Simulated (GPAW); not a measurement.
# rock-salt (TiN)₁₋ₓ(ZrN)ₓ at x = 0.5: the N K absorption edge, part 2 of 3

Aim: the N K edge in rock-salt (TiN)₁₋ₓ(ZrN)ₓ at x = 0.5, one member of a composition series.

GPAW 26.7.0; X-ray absorption from dipole matrix elements to empty bands, plane-wave PAW PBE.

So far. Step 3 (Ground state of the crystal): The mesh shows no gap, so the system is treated as a metal and the core electron is put at the Fermi level (neutral cell).

**5. Spectrum with XCH, N atom 2**

The holes are 6.2 Å apart. In GPAW the data set carries the hole's charge, so charge=0 means a charged cell and charge=-1 a neutral one. The excited electron is kept in the cell, where it fills the lowest empty states and screens the hole. After the field has converged, empty bands are computed with the density fixed and the dipole matrix elements are summed.

The absorber has 1 Ti at 2.15 Å, 2 Zr at 2.20 Å, 2 Ti at 2.21 Å and 1 Zr at 2.26 Å (distorted octahedral).

Contents of xas.py:

```python
import numpy as np
from ase import Atoms
from ase.parallel import parprint, paropen
from gpaw import GPAW, PW, FermiDirac, Mixer, MixerDif, setup_paths
from gpaw.test import gen
setup_paths.insert(0, '.')
gen('N', name='fch1s', xcname='PBE', corehole=(1, 0, 1), write_xml=True)
from gpaw.mpi import world
world.barrier()

atoms = Atoms('TiNZrNZrNZrNTiNZrNTiNTiN',
    cell=[[0, 4.409, 4.409],
     [4.409, 0, 4.409],
     [4.409, 4.409, 0]],
    scaled_positions=[[0.9988225, 0.9989929, 0.9995572],
     [0.7442523, 0.2552847, 0.2445867],
     [0.0003642, 0.999831, 0.5000207],
     [0.7387346, 0.2496181, 0.7615833],
     [0.0001988, 0.4994911, 0.0004953],
     [0.7440721, 0.7552289, 0.244922],
     [0.9996339, 0.499823, 0.5006391],
     [0.7386609, 0.7499854, 0.7618369],
     [0.5007161, 0.9992602, 0.0006282],
     [0.2612133, 0.250008, 0.2391082],
     [0.49998, 0.9999689, 0.5006499],
     [0.2553134, 0.243466, 0.7566906],
     [0.5000278, 0.4995841, 0.000302],
     [0.261155, 0.749564, 0.2392532],
     [0.5007117, 0.4999873, 0.5012053],
     [0.256002, 0.7436088, 0.7558069]],
    pbc=True)
atoms.calc = calc = GPAW(legacy_gpaw=True, mode=PW(500, force_complex_dtype=True), xc='PBE', setups={1: 'fch1s'},
    kpts={'size': (4, 4, 4), 'gamma': True}, occupations=FermiDirac(0.1),
    charge=-1, mixer=Mixer(0.1, 5, 50), maxiter=150,
    convergence={'density': 0.0001, 'eigenstates': 1e-6}, txt='scf.txt')
energy = atoms.get_potential_energy() + calc.get_reference_energy()
ef = calc.get_fermi_level()
out = dict(energy=energy, fermi=ef, forces=atoms.get_forces().tolist())
parprint(f'all-electron energy {energy:.4f} eV, Fermi level {ef:.4f} eV')
ev = np.array([[calc.get_eigenvalues(k, s) for k in range(len(calc.get_ibz_k_points()))] for s in range(calc.get_number_of_spins())])
out['homo'], out['lumo'], out['counts'] = ev[ev < ef].max(), ev[ev > ef].min(), sorted(set((ev < ef).sum((0, 2)).tolist()))
out['filled'] = (ev[:, 0] < ef).sum(1).tolist()

from ase.units import Ha
from gpaw.xas import dipole_matrix_elements
nb = int(calc.get_number_of_electrons() / 2) + 130
top, nb = nb, nb + 8 + nb // 12
nscf = calc.fixed_density(kpts={'size': (6, 6, 6), 'gamma': True}, nbands=nb,
    convergence={'bands': top, 'eigenstates': 5e-3}, maxiter=60, txt='nscf.txt')
cell = atoms.cell.array
ops = [cell.T @ U.T @ np.linalg.inv(cell.T) for U in nscf.wfs.kd.symmetry.op_scc]
E = np.arange(-6, 30, 0.1)
fwhm = np.interp(E, [4, 25], [0.9, 3.5])
Y, X, zero, highest = 0, 0, 1e9, 1e9
for spin in range(nscf.get_number_of_spins()):
    wfs = nscf.wfs
    mine = wfs.bd.get_slice()  # this rank's bands
    A = dipole_matrix_elements(wfs.setups[1])
    eps = np.zeros((wfs.kd.nibzkpts, nb))
    d = np.zeros((3, A.shape[1], wfs.kd.nibzkpts, nb), complex)
    for kpt in wfs.kpt_u:
        if kpt.s == spin and 1 in kpt.P_ani:
            eps[kpt.k, mine] = kpt.eps_n * Ha
            d[:, :, kpt.k, mine] = (kpt.weight * wfs.nspins / 2) ** 0.5 * np.inner(A, kpt.P_ani[1])
    world.sum(eps)
    world.sum(d)
    T = np.einsum('amkn,bmkn->abkn', d, d.conj()).real
    T = sum(np.einsum('ai,ijkn,bj->abkn', R, T, R) for R in ops) / len(ops)
    empty = eps > ef
    zero, highest = min(zero, eps[empty].min()), min(highest, eps[:, top - 1].min())
    lines = [(eps, T, empty)] if spin == 0 else lines + [(eps, T, empty)]
for eps, T, empty in lines:
    f = np.einsum('aakn->akn', T).reshape(3, -1)
    x = eps.ravel() - zero
    w = np.interp(x, E, fwhm) / 2.35482
    g = np.exp(-0.5 * ((E[:, None] - x) / w) ** 2) / (w * (2 * np.pi) ** 0.5)
    Y = Y + (f * empty.ravel()) @ g.T
    X = X + (f * ~empty.ravel()) @ g.T
out.update(E=E.round(2).tolist(), xas=Y.tolist(), xes=X.tolist(), zero=zero, valid=highest - zero, nk=len(eps), nb=nb)
for i in range(0, len(E), 10):
    parprint(f'{E[i]:7.2f}', *(f'{v:10.3e}' for v in Y[:, i]))
import json
with paropen('out.json', 'w') as f:
    json.dump(out, f)
```

The run is started by

```console
$ OMP_NUM_THREADS=1 mpirun -n 4 gpaw python xas.py
```

Numbers of over 12 decimals in the logs are rounded to 6 here.

What it wrote:

```text
Input parameters:
  charge: -1
  convergence: {density: 0.0001,
                eigenstates: 1e-06}
  kpts: {gamma: True,
         size: (4, 4, 4)}
  maxiter: 150
  mixer: {backend: pulay,
          beta: 0.1,
          method: separate,
          nmaxold: 5,
          weight: 50}
  mode: {ecut: 500.0,
         force_complex_dtype: True,
         name: pw}
  occupations: {fixmagmom: False,
                name: fermi-dirac,
                width: 0.1}
  setups: {1: fch1s}
  xc: PBE

Initialize ...

[... PAW data sets ...]

Reference energy: -495903.855483  # eV

Spin-paired calculation

[... convergence settings ...]
Symmetries present (total): 1
  [... symmetry matrices ...]

64 k-points: 4 x 4 x 4 Monkhorst-Pack grid + [1/8,1/8,1/8]
36 k-points in the irreducible part of the Brillouin zone
       k-points in crystal coordinates                weights
   0:     0.00000000    0.00000000    0.00000000          1/64
   1:     0.00000000    0.00000000    0.25000000          2/64
   2:     0.00000000    0.00000000    0.50000000          1/64
   3:     0.00000000    0.25000000   -0.25000000          2/64
   4:     0.00000000    0.25000000    0.00000000          2/64
   5:     0.00000000    0.25000000    0.25000000          2/64
   6:     0.00000000    0.25000000    0.50000000          2/64
   7:     0.00000000    0.50000000    0.00000000          1/64
   8:     0.00000000    0.50000000    0.25000000          2/64
   9:     0.00000000    0.50000000    0.50000000          1/64
          ...
  35:     0.50000000    0.50000000    0.50000000          1/64

Wave functions: Plane wave expansion
  Cutoff energy: 500.000 eV
  Number of coefficients (min, max): 4285, 4360
  Pulay-stress correction: 0.000000 eV/Ang^3 (de/decut=0.000000)
  Using FFTW library
  Wavefunction extrapolation:
    Improved wavefunction reuse through dual PAW basis

Occupation numbers: Fermi-Dirac:
  width: 0.1000  # eV

Eigensolver
   Davidson(niter=2)

Densities:
  Coarse grid: 35*35*35 grid
  Fine grid: 70*70*70 grid
  Total Charge: 0.000000

Density mixing:
  Method: separate
  Backend: pulay
  Linear mixing parameter: 0.1
  old densities: 5
  Width of damping distribution: 1.1
  Damping of long wavelength oscillations: 50

[... Hamiltonian set-up ...]
Number of atoms: 16
Number of atomic orbitals: 136
Number of bands in calculation: 87
Number of valence electrons: 137
Bands to converge: occupied

... initialized

Initializing position-dependent things.

Density initialized from atomic densities
Creating initial wave functions:
  87 bands from LCAO basis set

                             Ti

                 Zr   N
               N     Zr

              Ti N
          N    Ti    N
         Ti   N    Zr

               N
         N
       Zr

Atomic positions and initial magnetic moments

Positions:
   0 Ti     8.811607    8.810856    8.808368    ( 0.0000,  0.0000,  0.0000)
   1 N      2.203933    4.359791    4.406959    ( 0.0000,  0.0000,  0.0000)
   2 Zr     6.612846    2.206197    4.409861    ( 0.0000,  0.0000,  0.0000)
   3 N      4.458387    6.614902    4.357647    ( 0.0000,  0.0000,  0.0000)
   4 Zr     2.204440    0.003060    2.203133    ( 0.0000,  0.0000,  0.0000)
   5 N      4.409665    4.360475    6.610418    ( 0.0000,  0.0000,  0.0000)
   6 Zr     4.411037    6.614704    6.611105    ( 0.0000,  0.0000,  0.0000)
[...]
13 N      4.359695    2.206300    4.456260    ( 0.0000,  0.0000,  0.0000)
  14 Ti     4.414258    4.417452    4.412082    ( 0.0000,  0.0000,  0.0000)
  15 N      6.610924    4.461065    4.407284    ( 0.0000,  0.0000,  0.0000)

Unit cell:
           periodic     x           y           z      points  spacing
  1. axis:    yes    0.000000    4.409000    4.409000    35     0.1455
  2. axis:    yes    4.409000    0.000000    4.409000    35     0.1455
  3. axis:    yes    4.409000    4.409000    0.000000    35     0.1455

  Lengths:   6.235268   6.235268   6.235268
  Angles:   60.000000  60.000000  60.000000

Effective grid spacing dv^(1/3) = 0.1587

iter:   1  -181.948266
iter:   2  -170.062877   -0.33  -0.99
iter:   3  -161.003593   +0.17  -1.11
iter:   4  -160.827359   -0.82  -1.43
iter:   5  -161.258199   -1.49  -1.49
iter:   6  -160.712472   -1.28  -1.51
iter:   7  -160.655637   -1.74  -1.80
iter:   8  -160.677802c  -2.21  -2.15
iter:   9  -160.648185c  -2.28  -2.31
iter:  10  -160.643350c  -2.84  -2.77
iter:  11  -160.642436c  -3.42  -2.90
iter:  12  -160.641756c  -3.98  -2.96
iter:  13  -160.641629c  -4.22  -3.12
iter:  14  -160.641525c  -4.91  -3.29
iter:  15  -160.641493c  -5.26  -3.46
iter:  16  -160.641500c  -5.39  -3.57
iter:  17  -160.641517c  -5.47  -3.77
iter:  18  -160.641516c  -6.27c -4.06c

Converged after 18 iterations.

Dipole moment: (-0.152593, -0.024219, 0.337546) |e|*Ang

Energy contributions relative to reference atoms: (reference = -495903.855483)

Kinetic:       +134.738503
Potential:     -141.490813
External:        +0.000000
XC:            -154.179878
Entropy (-ST):   -0.265604
Local:           +0.423474
SIC:             +0.000000
--------------------------
Free energy:   -160.774318
Extrapolated:  -160.641516

Showing only first 2 kpts
 Kpt  Band  Eigenvalues  Occupancy
  0    66     10.31761    2.00000
  0    67     12.26234    1.98889
  0    68     12.26526    1.98856
  0    69     12.26969    1.98805

  1    66     10.78845    2.00000
  1    67     12.62649    1.64869
  1    68     12.63369    1.62733
[...]
Fermi level: 12.78109

No gap
No difference between direct/indirect transitions

Forces in eV/Ang:
  0 Ti   -1.04068    0.06347    0.02395
  1 N     0.00531   -0.10946    0.01571
  2 Zr    0.00804    0.97964   -0.02406
  3 N     0.04816    0.07208   -0.00284
  4 Zr    0.00149    0.03667    1.03775
  5 N     0.00564   -0.03080    0.00935
  6 Zr   -0.01231   -0.01156    0.01002
[...]
13 N    -0.04576    0.07016    0.00423
 14 Ti    1.04603    0.02766   -0.01137
 15 N     0.02656   -0.01364    0.00713
Scalar-relativistic atomic PBE calculation for N (Nitrogen, Z=7)
Core hole in 1s state (1s occupation: 1.0)
300 radial gridpoints.
|------------------------------------------------|
|------------------------------------------------|
[... the atom generator's iteration count ...]

Energy contributions:
-------------------------
Kinetic:      +38.893141
XC:            -4.740592
Potential:    -73.160590
-------------------------
Total:        -39.008042

state      eigenvalue         ekin         rmax
-----------------------------------------------
1s^1.0 :   -16.784323    23.680985        0.144
2s^2.0 :    -1.344151     3.188451        0.910
2p^3.0 :    -0.921356     2.945085        0.787
-----------------------------------------------
(units: Bohr and Hartree)

Generating PAW setup
Kinetic energy of the core from tauc = 23.696066
Cutoffs:
rc(s)=1.140
rc(p)=1.000
rc(d)=1.090
rc(vbar)=1.120
rc(comp)=1.090
rc(nct)=1.140

Kinetic energy of the core states: 23.680985
Charge: 1.0
Core electrons: 1.0
Valence electrons: 5.0
Pseudo-core charge: 0.003697
Shape function alpha=8.417
Pseudo-electron charge 4.916039
state    eigenvalue         norm
--------------------------------
2s(2) :    -1.344151     1.101188
*s    :    -0.344151
2p(3) :    -0.921356     0.903322
*p    :     0.078644
*d    :     0.000000
--------------------------------

Diagonalizing with gridspacing h=0.050

state   all-electron     PAW
-------------------------------
2s:      -1.344151    -1.345632
2p:      -0.921356    -0.925433
*d:                   -0.065555
*f:                   -0.013847
-------------------------------
all-electron energy -496064.4970 eV, Fermi level 12.7811 eV
[...]
27.00  1.513e-04  1.392e-04  1.547e-04
  28.00  1.491e-04  1.434e-04  1.611e-04
  29.00  1.387e-04  1.384e-04  1.516e-04
```

Elapsed: 12 min, on 4 MPI ranks of Intel Xeon Platinum 8223CL at 3.00GHz (Skylake/Cascade Lake), shared host; peak memory 1.2 GiB; 48 min of CPU time.

The N K spectrum, N atom 2, excited-electron core hole (neutral cell) (energy from the lowest empty level; intensity scaled to a mean of 1 over the first 20 eV):

| E (eV) | isotropic | ε ∥ x | ε ∥ y | ε ∥ z |
| --- | --- | --- | --- | --- |
| -2.0 | 0.00 | 0.00 | 0.00 | 0.00 |
| -1.4 | 0.00 | 0.00 | 0.00 | 0.00 |
| -0.8 | 0.03 | 0.02 | 0.02 | 0.03 |
| -0.2 | 0.42 | 0.31 | 0.40 | 0.55 |
| 0.4 | 1.14 | 0.81 | 1.13 | 1.47 |
| 1.0 | 1.33 | 1.24 | 1.33 | 1.43 |
| 1.6 | 1.65 | 2.54 | 1.39 | 1.00 |
| 2.2 | 2.10 | 3.72 | 1.80 | 0.78 |
| 2.8 | 2.03 | 3.20 | 2.23 | 0.66 |
| 3.4 | 1.39 | 1.91 | 1.82 | 0.45 |
| 4.0 | 0.98 | 1.45 | 0.95 | 0.56 |
| 4.6 | 0.78 | 0.79 | 0.74 | 0.83 |
| 5.2 | 0.97 | 0.34 | 1.38 | 1.19 |
| 5.8 | 1.22 | 0.48 | 1.67 | 1.49 |
| 6.4 | 1.38 | 0.70 | 1.73 | 1.71 |
| 7.0 | 1.37 | 0.85 | 1.28 | 1.97 |
| 7.6 | 1.38 | 0.76 | 0.83 | 2.56 |
| 8.2 | 1.35 | 0.69 | 0.72 | 2.62 |
| 8.8 | 1.19 | 0.91 | 0.89 | 1.75 |
| 9.4 | 1.09 | 1.18 | 1.09 | 1.00 |
| 10.0 | 1.05 | 1.30 | 1.13 | 0.73 |
| 10.6 | 1.04 | 1.35 | 1.09 | 0.69 |
| 11.2 | 1.14 | 1.45 | 1.18 | 0.78 |
| 11.8 | 1.28 | 1.47 | 1.38 | 0.99 |
| 12.4 | 1.25 | 1.23 | 1.39 | 1.14 |
| 13.0 | 1.02 | 0.89 | 1.10 | 1.06 |
| 13.6 | 0.73 | 0.66 | 0.72 | 0.82 |
| 14.2 | 0.54 | 0.56 | 0.48 | 0.57 |
| 14.8 | 0.45 | 0.53 | 0.41 | 0.41 |
| 15.4 | 0.44 | 0.55 | 0.43 | 0.34 |
| 16.0 | 0.46 | 0.57 | 0.47 | 0.34 |
| 16.6 | 0.47 | 0.56 | 0.50 | 0.37 |
| 17.2 | 0.45 | 0.50 | 0.48 | 0.38 |
| 17.8 | 0.41 | 0.42 | 0.43 | 0.38 |
| 18.4 | 0.36 | 0.35 | 0.38 | 0.36 |
| 19.0 | 0.33 | 0.32 | 0.33 | 0.34 |
| 19.6 | 0.32 | 0.31 | 0.32 | 0.33 |
| 20.2 | 0.33 | 0.33 | 0.33 | 0.33 |
| 20.8 | 0.35 | 0.35 | 0.36 | 0.33 |
| 21.4 | 0.38 | 0.38 | 0.40 | 0.36 |
| 22.0 | 0.43 | 0.43 | 0.47 | 0.40 |
| 22.6 | 0.51 | 0.51 | 0.55 | 0.48 |
| 23.2 | 0.63 | 0.62 | 0.67 | 0.59 |
| 23.8 | 0.77 | 0.76 | 0.80 | 0.73 |
| 24.4 | 0.91 | 0.92 | 0.93 | 0.88 |
| 25.0 | 1.04 | 1.06 | 1.03 | 1.02 |
| 25.6 | 1.14 | 1.19 | 1.10 | 1.14 |
| 26.2 | 1.22 | 1.27 | 1.16 | 1.25 |
| 26.8 | 1.28 | 1.32 | 1.20 | 1.33 |
| 27.4 | 1.32 | 1.32 | 1.24 | 1.39 |
| 28.0 | 1.32 | 1.30 | 1.25 | 1.41 |
| 28.6 | 1.29 | 1.26 | 1.24 | 1.38 |
| 29.2 | 1.22 | 1.18 | 1.19 | 1.29 |
| 29.8 | 1.11 | 1.08 | 1.10 | 1.15 |

Main maxima below 24 eV (height): 2.5 eV (2.19), 6.6 eV (1.39) and 12.0 eV (1.30). A K edge sees empty p states; the first features are N p mixed into the empty d states of the Ti and Zr neighbours, and the broad ones above probably into the cations' higher empty bands.

The total-energy difference is 405.29 eV. One term is added: -7.82 eV, since the hole is spin-paired here and a spin-polarised one costs that much less in the free atom (computed apart). The photon energy is then 397.47 eV. The functional leaves an error of a few eV in such absolute values.

**6. Reference energy of the cell**

The absorbing element, whose data set is made anew, changes for the next run, so it gets a reference energy of its own.

Contents of scf.py:

```python
import numpy as np
from ase import Atoms
from ase.parallel import parprint, paropen
from gpaw import GPAW, PW, FermiDirac, Mixer, MixerDif, setup_paths
from gpaw.test import gen
setup_paths.insert(0, '.')
gen('Ti', name='nch1s', xcname='PBE', corehole=(1, 0, 0), write_xml=True)
from gpaw.mpi import world
world.barrier()

atoms = Atoms('TiNZrNZrNZrNTiNZrNTiNTiN',
    cell=[[0, 4.409, 4.409],
     [4.409, 0, 4.409],
     [4.409, 4.409, 0]],
    scaled_positions=[[0.9988225, 0.9989929, 0.9995572],
     [0.7442523, 0.2552847, 0.2445867],
     [0.0003642, 0.999831, 0.5000207],
     [0.7387346, 0.2496181, 0.7615833],
     [0.0001988, 0.4994911, 0.0004953],
     [0.7440721, 0.7552289, 0.244922],
     [0.9996339, 0.499823, 0.5006391],
     [0.7386609, 0.7499854, 0.7618369],
     [0.5007161, 0.9992602, 0.0006282],
     [0.2612133, 0.250008, 0.2391082],
     [0.49998, 0.9999689, 0.5006499],
     [0.2553134, 0.243466, 0.7566906],
     [0.5000278, 0.4995841, 0.000302],
     [0.261155, 0.749564, 0.2392532],
     [0.5007117, 0.4999873, 0.5012053],
     [0.256002, 0.7436088, 0.7558069]],
    pbc=True)
atoms.calc = calc = GPAW(legacy_gpaw=True, mode=PW(500, force_complex_dtype=True), xc='PBE', setups={8: 'nch1s'},
    kpts={'size': (4, 4, 4), 'gamma': True}, occupations=FermiDirac(0.1),
    charge=0, mixer=Mixer(0.1, 5, 50), maxiter=150,
    convergence={'density': 0.0001, 'eigenstates': 1e-6}, txt='scf.txt')
energy = atoms.get_potential_energy() + calc.get_reference_energy()
ef = calc.get_fermi_level()
out = dict(energy=energy, fermi=ef, forces=atoms.get_forces().tolist())
parprint(f'all-electron energy {energy:.4f} eV, Fermi level {ef:.4f} eV')
ev = np.array([[calc.get_eigenvalues(k, s) for k in range(len(calc.get_ibz_k_points()))] for s in range(calc.get_number_of_spins())])
out['homo'], out['lumo'], out['counts'] = ev[ev < ef].max(), ev[ev > ef].min(), sorted(set((ev < ef).sum((0, 2)).tolist()))
out['filled'] = (ev[:, 0] < ef).sum(1).tolist()
import json
with paropen('out.json', 'w') as f:
    json.dump(out, f)
```

The run is started by

```console
$ OMP_NUM_THREADS=1 mpirun -n 4 gpaw python scf.py
```

What it wrote:

```text
Input parameters:
  convergence: {density: 0.0001,
                eigenstates: 1e-06}
  kpts: {gamma: True,
         size: (4, 4, 4)}
  maxiter: 150
  mixer: {backend: pulay,
          beta: 0.1,
          method: separate,
          nmaxold: 5,
          weight: 50}
  mode: {ecut: 500.0,
         force_complex_dtype: True,
         name: pw}
  occupations: {fixmagmom: False,
                name: fermi-dirac,
[...]
4s(2) :    -0.164137     0.992018
3p(6) :    -1.428160     0.433832
4p(0) :    -0.053893     0.982293
3d(2) :    -0.156485     0.588344
*d    :     0.843515
--------------------------------

Diagonalizing with gridspacing h=0.050

state   all-electron     PAW
-------------------------------
3s:      -2.301366    -2.301666
3p:      -1.428160    -1.428851
3d:      -0.156485    -0.156983
*f:                    0.063889
-------------------------------
all-electron energy -496469.7831 eV, Fermi level 12.7106 eV
[key lines of the parts left out:]
Converged after 18 iterations.
Dipole moment: (0.112943, -0.009314, 0.351570) |e|*Ang
Free energy:   -145.808470
Fermi level: 12.71056
```

Wall time 2.5 min (4 MPI ranks); peak memory 0.45 GiB; 10 min of CPU time.

Reference energy: -496469.783 eV with the cores included.

[end of part 2 of 3]

[Banner, clock and machine lines of the logs are left out without a mark of their own.]

[Logs are printed without paths, hosts, clocks, repeated set-up lines and the standing remarks that a program may print on its own settings, such as how far it seeks lower states.]

[Hosts, paths, dates, database ids (printed as entryN), source tags and the programs' standing remarks are cut or masked in the printed files.]

[Lists of maxima count a maximum above −3 eV only where it reaches 4 % of the highest in the window and stands out from its surroundings by 2 % of it (1.5 % where it reaches 55 %); shoulders and weaker maxima are passed over, and of the rest the first, up to two pre-edge ones and the few strongest are named.]
